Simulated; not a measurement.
# BiCl3 monolayer in a perpendicular field

Wanted: the out-of-plane response of the BiCl3 monolayer. A positive field points along +c.

Method: plane-wave DFT, PBE-D4, built-in PAW, in the first sound run; inputs show where later runs differ.

### 1. The structure

The cell holds 8 atoms: 6 Cl and 2 Bi. Its edges and angles: a = 6.191 Å, b = 6.191 Å, c = 36.623 Å, α = 90.0°, β = 90.0°, γ = 120.0°. Vacuum lies along c.

### 2. Relaxation

The starting cell is a guess, so the in-plane lattice and the atoms are relaxed first, with the slab cut off from its images along the normal.

Contents of input.yaml:

```yaml
crystal:
  lattice:
    - [6.191, 0.0, 0.0]
    - [-3.0955, 5.3615632748, 0.0]
    - [0.0, 0.0, 36.6230960004]
  atoms:
    - { symbol: Cl, position: [0.64, 0.0, 0.4614574366] }
    - { symbol: Cl, position: [0.0, 0.64, 0.4614574366] }
    - { symbol: Cl, position: [0.36, 0.36, 0.4614574366] }
    - { symbol: Bi, position: [0.3333333333, 0.6666666667, 0.5] }
    - { symbol: Bi, position: [0.6666666667, 0.3333333333, 0.5] }
    - { symbol: Cl, position: [0.36, 0.0, 0.5385425634] }
    - { symbol: Cl, position: [0.0, 0.36, 0.5385425634] }
    - { symbol: Cl, position: [0.64, 0.64, 0.5385425634] }
  periodic: [true, true, false]
kpoints:
  mp_grid: { grid: [6, 6, 1] }
hamiltonian:
  xc: pbe
  dispersion: d4
scf:
  occupations: { method: fermi_dirac, width: 0.05 }
  convergence: { dr2_threshold: 1.0e-09 }
relax:
  f_tol: 0.004
  max_steps: 90
  cell: {}
output:
  write_potential: true
  write_density: true
  volumetric_format: npy
```

On the command line:

```sh
> dft run input.yaml --threads 4 --pin off --max-ram 6144MiB --backend cpu --events-out ev --progress --plain --runs-dir out
```

Numbers of over 12 decimals in the logs are rounded to 6 here.

Log:

```text
Warning: relax.cell: scf.convergence.dr2_threshold = 1e-9 eV is looser than the 4.86523922859e-10 eV advised for a relaxation that steers and ends on the stress (1e-10 eV for each atom of the cell: 8, times the square of relax.cell.stress_2d_tol = 0.05 N/m over 12.8 Å (the atoms' height at the walk's start and 5 Å past either face), 3.899e-2 GPa, over a crystal's default 0.05). What an SCF threshold leaves in a stress goes as its square root, and in the free energy as the threshold itself, and one threshold admits the most on a small cell: [figures from the program's tests cut] Set scf.convergence.dr2_threshold to 4.86523922859e-10 eV or tighter. [rest of the remark cut]
Engine: dft, aarch64-unknown-linux-gnu
Pseudopotentials: kind: paw
Pseudopotential: Cl, paw, valence charge 7, recommended cutoff 420 eV (normal), Cl.paw
Pseudopotential: Bi, paw, valence charge 15, recommended cutoff 420 eV (normal), Bi.paw
Functional definition: PBE
  parameter kappa = 0.804
  parameter beta = 0.066725
  exchange = pbe_x(kappa = kappa, mu = beta*pi^2/3)
  correlation = pbe_c(beta = beta)
Crystal: 8 atoms, lattice volume = 1215.646 Å³
Basis set: ecut = 420 eV, 23769 PW (Γ), exchange–correlation on 90×90×500 points (8 copies of the dense FFT grid, shifted against one another)
Bands: 44, of which v1, the nominal top of the filled ones, is band 36 counted from 1 (35 counted from 0)
Symmetry: 12 space group operations
Space group: P-31m (ITA 162), of the structure as read, at distance tolerance 1.1e-4 Å
k-points: 7 of 36
Non-local potential: Cl, projectors of the file, l = 0: 2, l = 1: 2, l = 2: 2
Non-local potential: Bi, projectors of the file, l = 0: 2, l = 1: 2, l = 2: 2, l = 3: 2
PAW form: soft (Blöchl's): semilocal exchange-correlation on the pseudo side does not see the compensation charge
PAW one-centre angular grid: Cl, 110 points (default); XC on 64 Gauss nodes
PAW one-centre angular grid: Bi, 590 points (default); XC on 64 Gauss nodes
Initial density: superposition of atomic densities (neutral atoms: chi_scale 0, normalization atom), corrected by the library's trained network
Initial wavefunctions: pseudopotential atomic-orbital guess
Functional: x = pbe(κ = 0.804, μ = 0.219515), c = pbe(β = 0.066725)
SCF iter   1: F=—  HF=-31273.936460 eV  |F-HF|=—  |Δ(HF+E_count)|=         —  Δρ=1.04e-3  dr2=1.38e-2  ethr=1.77e-3  ⟨swp⟩=20.4  Hψ=2269  notcnv=0
preconditioner: auto → Resta (q_TF=auto, 1.703 Å⁻¹)  ε∞=1.4  [insulator: Δε(μ)=3.374 eV  Ē_g=11.839 eV  σ=0.050 eV  W_gap=1.00  n_scr=108 (ndim 8)  ℏωp=7.7 eV  f_vac=0.817  D(μ)=0.00/eV (n_scr^D=0)  ε∞_Penn≈1.4  vacuum switching on, ρ_ref=1.0e-2 e/Å³]
SCF iter   2: F=—  HF=-31273.936136 eV  |F-HF|=—  |Δ(HF+E_count)|=   3.24e-4  Δρ=3.81e-4  dr2=1.15e-3  ethr=1.92e-5  ⟨swp⟩=3.4  Hψ=866  notcnv=0  defer=16
SCF iter   3: F=—  HF=-31273.937099 eV  |F-HF|=—  |Δ(HF+E_count)|=   9.63e-4  Δρ=1.59e-4  dr2=2.11e-4  ethr=1.60e-6  ⟨swp⟩=2.9  Hψ=688  notcnv=0  defer=16
SCF iter   4: F=—  HF=-31273.937559 eV  |F-HF|=—  |Δ(HF+E_count)|=   4.59e-4  Δρ=1.92e-5  dr2=3.77e-6  ethr=2.93e-7  ⟨swp⟩=2.6  Hψ=517  notcnv=0  defer=16
SCF iter   5: F=—  HF=-31273.937466 eV  |F-HF|=—  |Δ(HF+E_count)|=   9.29e-5  Δρ=7.03e-6  dr2=8.19e-7  ethr=5.23e-9  ⟨swp⟩=2.9  Hψ=654  notcnv=0  defer=16
SCF iter   6: F=—  HF=-31273.937466 eV  |F-HF|=—  |Δ(HF+E_count)|=   3.95e-8  Δρ=2.23e-6  dr2=7.18e-8  ethr=1.14e-9  ⟨swp⟩=3.1  Hψ=620  notcnv=0  defer=16
SCF iter   7: F=—  HF=-31273.937466 eV  |F-HF|=—  |Δ(HF+E_count)|=   4.19e-7  Δρ=9.92e-7  dr2=1.89e-8  ethr=9.98e-11  ⟨swp⟩=2.7  Hψ=601  notcnv=0  defer=16
SCF iter   8: F=-31273.937466 eV  HF=-31273.937466 eV  |F-HF|=4.97e-9  |Δ(HF+E_count)|=   2.49e-8  Δρ=3.12e-7  dr2=8.25e-10  ethr=1.39e-12  ⟨swp⟩=10.1  Hψ=2872  notcnv=0
SCF 1 converged in 8 iterations: F = -31273.937466 eV  dr2 = 8.25e-10
  greatest PAW one-centre occupation: 0.992 electrons in one spin orbital (limit 2), on the Bi atom at site 4 (counted from 0), in its partial waves of l = 2
relax step   1: F+E_penalty+E_count = -31273.93746613 eV  Δ(F+E_penalty+E_count) = +0.000e0 eV  max|allowed force component| = 3.881e0 eV/Å  Δτ_max = 0.0000 Å  P = +17.340 N/m  Ω = 1215.646 Å³  fix = [c, alpha, beta]  reactions: c +0.000 N/m  (8 SCF iters, accepted)
Crystal: 8 atoms, lattice volume = 1250.424 Å³
Basis set: ecut = 420 eV, 24531 PW (Γ), exchange–correlation on 90×90×500 points (8 copies of the dense FFT grid, shifted against one another)
Initial density: handed on by an earlier stage of this run
Initial wavefunctions: those handed on with the density
iter 1 solved again at ethr=7.87e-4 eV; its pass at ethr=3.10e-3 eV (dr2=5.66e-1 eV) is discarded
SCF iter   1: F=—  HF=-31278.250023 eV  |F-HF|=—  |Δ(HF+E_count)|=         —  Δρ=3.97e-3  dr2=5.71e-1  ethr=7.87e-4  ⟨swp⟩=2.4  Hψ=1970  notcnv=0  defer=1
preconditioner: auto → Resta (q_TF=auto, 1.695 Å⁻¹)  ε∞=1.5  [insulator: Δε(μ)=3.810 eV  Ē_g=10.939 eV  σ=0.050 eV  W_gap=1.00  n_scr=108 (ndim 8)  ℏωp=7.6 eV  f_vac=0.810  D(μ)=0.00/eV (n_scr^D=0)  ε∞_Penn≈1.5  vacuum switching on, ρ_ref=8.7e-3 e/Å³]
SCF iter   2: F=—  HF=-31278.098340 eV  |F-HF|=—  |Δ(HF+E_count)|=   1.52e-1  Δρ=1.82e-3  dr2=6.43e-2  ethr=7.87e-4  ⟨swp⟩=3.9  Hψ=689  notcnv=0  defer=4
SCF iter   3: F=—  HF=-31278.087546 eV  |F-HF|=—  |Δ(HF+E_count)|=   1.08e-2  Δρ=8.13e-4  dr2=5.48e-3  ethr=8.93e-5  ⟨swp⟩=2.7  Hψ=577  notcnv=0  defer=4
SCF iter   4: F=—  HF=-31278.087384 eV  |F-HF|=—  |Δ(HF+E_count)|=   1.62e-4  Δρ=1.99e-4  dr2=4.30e-4  ethr=7.60e-6  ⟨swp⟩=3.0  Hψ=708  notcnv=0  defer=4
SCF iter   5: F=—  HF=-31278.087398 eV  |F-HF|=—  |Δ(HF+E_count)|=   1.42e-5  Δρ=5.81e-5  dr2=2.68e-5  ethr=5.97e-7  ⟨swp⟩=2.9  Hψ=625  notcnv=0  defer=4
SCF iter   6: F=—  HF=-31278.087413 eV  |F-HF|=—  |Δ(HF+E_count)|=   1.45e-5  Δρ=1.45e-5  dr2=2.22e-6  ethr=3.72e-8  ⟨swp⟩=3.3  Hψ=726  notcnv=0  defer=4
SCF iter   7: F=—  HF=-31278.087369 eV  |F-HF|=—  |Δ(HF+E_count)|=   4.36e-5  Δρ=2.91e-6  dr2=7.03e-8  ethr=3.09e-9  ⟨swp⟩=2.9  Hψ=527  notcnv=0  defer=4
SCF iter   8: F=—  HF=-31278.087369 eV  |F-HF|=—  |Δ(HF+E_count)|=   9.32e-8  Δρ=9.94e-7  dr2=9.28e-9  ethr=9.76e-11  ⟨swp⟩=2.9  Hψ=632  notcnv=0  defer=4
SCF iter   9: F=-31278.087369 eV  HF=-31278.087369 eV  |F-HF|=2.58e-10  |Δ(HF+E_count)|=   8.82e-9  Δρ=2.04e-7  dr2=5.47e-10  ethr=1.39e-12  ⟨swp⟩=10.1  Hψ=2913  notcnv=0
SCF 2 converged in 9 iterations: F = -31278.087369 eV  dr2 = 5.47e-10
  greatest PAW one-centre occupation: 0.991 electrons in one spin orbital (limit 2), on the Bi atom at site 4 (counted from 0), in its partial waves of l = 2
[...]
relax step   6: F+E_penalty+E_count = -31279.33362011 eV  Δ(F+E_penalty+E_count) = -2.210e-3 eV  max|allowed force component| = 2.036e-2 eV/Å  Δτ_max = 0.0146 Å  P = -0.039 N/m  Ω = 1519.538 Å³  energy of the carried Pulay correction = -7.172e-3 eV  fix = [c, alpha, beta]  reactions: c -0.000 N/m  (7 SCF iters, accepted)
relax step   7: F+E_penalty+E_count = -31279.33393832 eV  Δ(F+E_penalty+E_count) = -3.182e-4 eV  max|allowed force component| = 6.966e-3 eV/Å  Δτ_max = 0.0075 Å  P = +0.027 N/m  Ω = 1522.509 Å³  energy of the carried Pulay correction = -7.234e-3 eV  fix = [c, alpha, beta]  reactions: c +0.000 N/m  (7 SCF iters, accepted)
relax step   8: F+E_penalty+E_count = -31279.33395238 eV  Δ(F+E_penalty+E_count) = -1.406e-5 eV  max|allowed force component| = 1.353e-3 eV/Å  Δτ_max = 0.0017 Å  P = -0.002 N/m  Ω = 1523.590 Å³  energy of the carried Pulay correction = -7.257e-3 eV  fix = [c, alpha, beta]  reactions: c -0.000 N/m  (6 SCF iters, accepted)
relax step   9: F+E_penalty+E_count = -31279.34775562 eV  Δ(F+E_penalty+E_count) = -1.380e-2 eV  max|allowed force component| = 1.921e-3 eV/Å  Δτ_max = 0.0000 Å  P = +0.070 N/m  Ω = 1523.590 Å³  fix = [c, alpha, beta]  reactions: c +0.000 N/m  stress off target by 7.00e-2 N/m on what of the cell is left free  SCF on the basis re-selected at this cell (its energy is not comparable with the rows above)  (6 SCF iters)
relax step  10: F+E_penalty+E_count = -31279.34839599 eV  Δ(F+E_penalty+E_count) = -6.404e-4 eV  max|allowed force component| = 2.947e-5 eV/Å  Δτ_max = 0.0093 Å  P = +0.012 N/m  Ω = 1534.324 Å³  energy of the carried Pulay correction = -1.536e-4 eV  fix = [c, alpha, beta]  reactions: c +0.000 N/m  (7 SCF iters, accepted)
iter 1 solved again at ethr=4.90e-7 eV; its pass at ethr=3.10e-3 eV (dr2=3.53e-4 eV) is discarded
SCF iter   1: F=—  HF=-31279.347795 eV  |F-HF|=—  |Δ(HF+E_count)|=         —  Δρ=1.41e-5  dr2=9.63e-8  ethr=4.90e-7  ⟨swp⟩=5.6  Hψ=3166  notcnv=0
eigensolver tolerance schedule: the retry pair's looser diagonalisation over-reported the residual by 3661.61 of it (diagonalisation noise at 1.38 of the residual, at the tolerance the schedule requests for it); recorded, not acted on — ethr = c·dr2/N_el stays at c = 1.0e-1
preconditioner: auto → Resta (q_TF=auto, 1.639 Å⁻¹)  ε∞=1.5  [insulator: Δε(μ)=3.416 eV  Ē_g=10.051 eV  σ=0.050 eV  W_gap=1.00  n_scr=108 (ndim 8)  ℏωp=6.8 eV  f_vac=0.814  D(μ)=0.00/eV (n_scr^D=0)  ε∞_Penn≈1.5  vacuum switching on, ρ_ref=7.3e-3 e/Å³]
SCF iter   2: F=—  HF=-31279.348210 eV  |F-HF|=—  |Δ(HF+E_count)|=   4.15e-4  Δρ=7.05e-6  dr2=3.31e-8  ethr=1.34e-10  ⟨swp⟩=5.0  Hψ=1110  notcnv=0
SCF iter   3: F=—  HF=-31279.348437 eV  |F-HF|=—  |Δ(HF+E_count)|=   2.28e-4  Δρ=3.11e-6  dr2=7.28e-9  ethr=4.59e-11  ⟨swp⟩=3.4  Hψ=707  notcnv=0
iter 4 met the thresholds in force, and the SCF goes on: an eigenvalue changes by 3.21 meV, over its tolerance of 1.04 meV (output.eigenvalues, Limitations)
SCF iter   4: F=-31279.348543 eV  HF=-31279.348537 eV  |F-HF|=6.49e-6  |Δ(HF+E_count)|=   9.96e-5  Δρ=4.31e-7  dr2=2.22e-10  ethr=1.39e-12  ⟨swp⟩=22.6  Hψ=3039  notcnv=0
SCF iter   5: F=-31279.348543 eV  HF=-31279.348543 eV  |F-HF|=2.63e-8  |Δ(HF+E_count)|=   6.47e-6  Δρ=3.89e-8  dr2=3.47e-11  ethr=1.00e-12  ⟨swp⟩=12.4  Hψ=2194  notcnv=0
SCF 11 converged in 5 iterations: F = -31279.348543 eV  dr2 = 3.47e-11
relax step  11: F+E_penalty+E_count = -31279.34854329 eV  Δ(F+E_penalty+E_count) = -1.473e-4 eV  max|allowed force component| = 1.601e-5 eV/Å  Δτ_max = 0.0000 Å  P = +0.011 N/m  Ω = 1534.324 Å³  fix = [c, alpha, beta]  reactions: c +0.000 N/m  stress off target by 1.14e-2 N/m on what of the cell is left free  SCF on the basis re-selected at this cell (its energy is not comparable with the rows above)  (5 SCF iters)
basis re-selected at this cell: Δ(F+E_penalty+E_count) = -1.473e-4 eV, ΔP = -0.000 N/m vs the last step (what re-selecting the basis moved, of the pressure what is left beyond the Pulay correction that the steps carried, after the strain that the cell walked since its last selection, with what the two solves' SCF thresholds leave and, on support functions, any second-order correction that the steps lacked; it is no m [...]
WARN: The output density's exchange-correlation potential varies sharply where the density is thin. Do not read a vacuum level from v_tot or v_xc, or from such a field of the output density. On a cell that repeats whose density bears no net charge and no dipole along the vacuum's axis use v_es (v_loc + v_h of the components); under efield.dipole_correction with no amplitude use v_es + v_field, which holds any externa [...]
SCF converged after 5 iterations
an eigenvalue changed by more than its tolerance at an iteration that met the thresholds in force, so the SCF went on 1 time: the last check found none over its tolerance
Free energy (F): -31279.348543 eV
Harris-Foulkes:  -31279.348543 eV  (|F-HF|=2.63e-8)
Internal energy: -31279.348543 eV  (E = F + TS)
E sigma→0 (E₀):  -31279.348543 eV
Fermi energy:    -5.967628 eV
--- Per-component energies (eV) ---
  E_band       = -1242.859634
  E_kinetic    = 1562.470949
  E_local      = -91284.017798  (includes V_loc(G=0)·N_el)
  E_nonlocal   = 1298.059383
  E_hartree    = 44375.634630
  E_xc         = -945.208637
  E_vxc        = -1019.329359  (∫ρ·V_xc dr)
  E_paw        = -25279.559625  (= ΣΔE_a)
  E_vpaw       = -551.312981  (= ΣTr[D̂ρ^β])
  E_aug_tail   = -0.000292  (compensation charges beyond the density's cutoff)
  E_ewald      = 38994.588662
  E_disp       = -1.315816  (pairwise vdW)
  E_smearing   = -0.000000  (= −TS)
  E_closure    = -0.000000  (closes the sum)
  Σ components = -31279.348543   (vs F -31279.348543, Δ=0.00e0)
--- Forces (eV/Å), atoms counted from 1 ---
  atom   1  Cl    -0.00001140    -0.00000000    -0.00001601
  atom   2  Cl     0.00000570    -0.00000988    -0.00001601
  atom   3  Cl     0.00000570     0.00000988    -0.00001601
  atom   4  Bi     0.00000000     0.00000000    -0.00000000
  atom   5  Bi    -0.00000000    -0.00000000     0.00000000
  atom   6  Cl     0.00001140     0.00000000     0.00001601
  atom   7  Cl    -0.00000570     0.00000988     0.00001601
  atom   8  Cl    -0.00000570    -0.00000988     0.00001601
  max |Σ_I F_I| component: 3.76e-18 eV/Å
--- 2D stress c σ (N/m, compression-positive) ---
        0.011420       0.000000       0.000000
        0.000000       0.011420       0.000000
        0.000000       0.000000       0.000000
  P = ½ c Tr σ = 0.0114 N/m
--- Band table (eV; the first three rows and the last of 7) ---
  k-point 0: bands = [... 32 lower, -8.3826, -8.3826, -7.9305, -7.7635, -4.3414, -3.3957, -3.3957, -3.0127, ... 4 higher]
  k-point 1: bands = [... 32 lower, -8.3971, -8.3895, -7.8440, -7.7604, -4.1986, -3.4305, -3.4031, -3.0493, ... 4 higher]
  k-point 2: bands = [... 32 lower, -8.4266, -8.4106, -7.8067, -7.7626, -3.9671, -3.5100, -3.4293, -3.0845, ... 4 higher]
  k-point 6: bands = [... 32 lower, -8.3778, -8.3778, -7.8345, -7.8345, -3.8527, -3.8527, -3.3968, -3.0033, ... 4 higher]
--- Relaxed structure (9 steps of the walk, 9 accepted, 2 SCFs on fresh bases) ---
  F+E_penalty+E_count = -31279.34854329 eV   max|allowed force component| = 1.601e-5 eV/Å   (the final SCF, on the basis selected at the relaxed cell)
  cell:  # Å, volume = 1534.3237 Å³
    - [6.955297, 0, 0]
    - [-3.477648, 6.023464, 0]
    - [0, 0, 36.6230960004]
  atoms:
    - { symbol: Cl, position: [0.648044, -1.354857563609359e-18, 0.457541] }
    - { symbol: Cl, position: [-1.1102230246251565e-16, 0.648044, 0.457541] }
    - { symbol: Cl, position: [0.351956, 0.351956, 0.457541] }
    - { symbol: Bi, position: [0.333333, 0.666667, 0.5] }
    - { symbol: Bi, position: [0.666667, 0.333333, 0.5] }
    - { symbol: Cl, position: [0.351956, -1.3548575636093505e-18, 0.542459] }
    - { symbol: Cl, position: [-2.7755575615628914e-17, 0.351956, 0.542459] }
    - { symbol: Cl, position: [0.648044, 0.648044, 0.542459] }
```

Elapsed: 1.7 min, on 4 threads of Arm Neoverse V1, shared host; peak memory 2.3 GiB; 6.7 min of CPU time.

Relaxation path:

| step | energy less that of the first step (eV) | largest force component (eV/Å) | volume (Å³) |
| --- | --- | --- | --- |
| 1 | 0.0000 | 3.8805 | 1215.65 |
| 2 | -4.1499 | 1.2230 | 1250.42 |
| 3 | -5.1265 | 0.3568 | 1350.67 |
| 4 | -5.3655 | 0.0452 | 1456.56 |
| 5 | -5.3939 | 0.0338 | 1504.88 |
| 6 | -5.3962 | 0.0204 | 1519.54 |
| 7 | -5.3965 | 0.0070 | 1522.51 |
| 8 | -5.3965 | 0.0014 | 1523.59 |
| 9* | -5.4103 | 0.0019 | 1523.59 |
| 10 | -5.4109 | 0.0000 | 1534.32 |
| 11* | -5.4111 | 0.0000 | 1534.32 |

Relaxation steps marked * repeat the geometry before them on a plane-wave basis chosen anew for their cell, so energy and pressure can jump there.

The run keeps the 12 symmetry operations that it works with, so distortions that break them were not tested.

| cell as run | before | after | change |
| --- | --- | --- | --- |
| a (Å) | 6.191 | 6.955 | +12.3 % |
| b (Å) | 6.191 | 6.955 | +12.3 % |

The atoms that moved most (Å, along periodic axes as changes of fractional coordinates times the final cell, across vacuum about the mean position):

| atom | dx | dy | dz | length |
| --- | --- | --- | --- | --- |
| Cl8 | 0.028 | 0.048 | 0.143 | 0.154 |
| Cl6 | -0.056 | 0.000 | 0.143 | 0.154 |
| Cl7 | 0.028 | -0.048 | 0.143 | 0.154 |
| Cl1 | 0.056 | 0.000 | -0.143 | 0.154 |
| Cl2 | -0.028 | 0.048 | -0.143 | 0.154 |
| Cl3 | -0.028 | -0.048 | -0.143 | 0.154 |

Final coordinates:

```cif
data_structure
_symmetry_space_group_name_H-M 'P 1'
_symmetry_Int_Tables_number 1
_cell_length_a 6.9553
_cell_length_b 6.9553
_cell_length_c 36.6231
_cell_angle_alpha 90.000
_cell_angle_beta 90.000
_cell_angle_gamma 120.000
_cell_volume 1534.32
loop_
_atom_site_label
_atom_site_type_symbol
_atom_site_fract_x
_atom_site_fract_y
_atom_site_fract_z
_atom_site_occupancy
Cl1 Cl 0.64804 0.00000 0.45754 1
Cl2 Cl 0.00000 0.64804 0.45754 1
Cl3 Cl 0.35196 0.35196 0.45754 1
Bi4 Bi 0.33333 0.66667 0.50000 1
Bi5 Bi 0.66667 0.33333 0.50000 1
Cl6 Cl 0.35196 0.00000 0.54246 1
Cl7 Cl 0.00000 0.35196 0.54246 1
Cl8 Cl 0.64804 0.64804 0.54246 1
```

This step gave:

- gap on the k-mesh: 3.416 eV

The lattice constant a goes from 6.191 to 6.955 Å.

[end of part 1 of 3]

[Logs are printed without paths, hosts, clocks, repeated set-up lines and the standing remarks that a program may print on its own settings, such as how far it seeks lower states.]

[Hosts, paths, dates, database ids (printed as entryN), source tags and the programs' standing remarks are cut or masked in the printed files.]

[Maps of the electrostatic potential energy from the program leave out the sawtooth potential of an applied field or a dipole correction, so their vacuum need not be flat; planar profiles and work functions include it.]
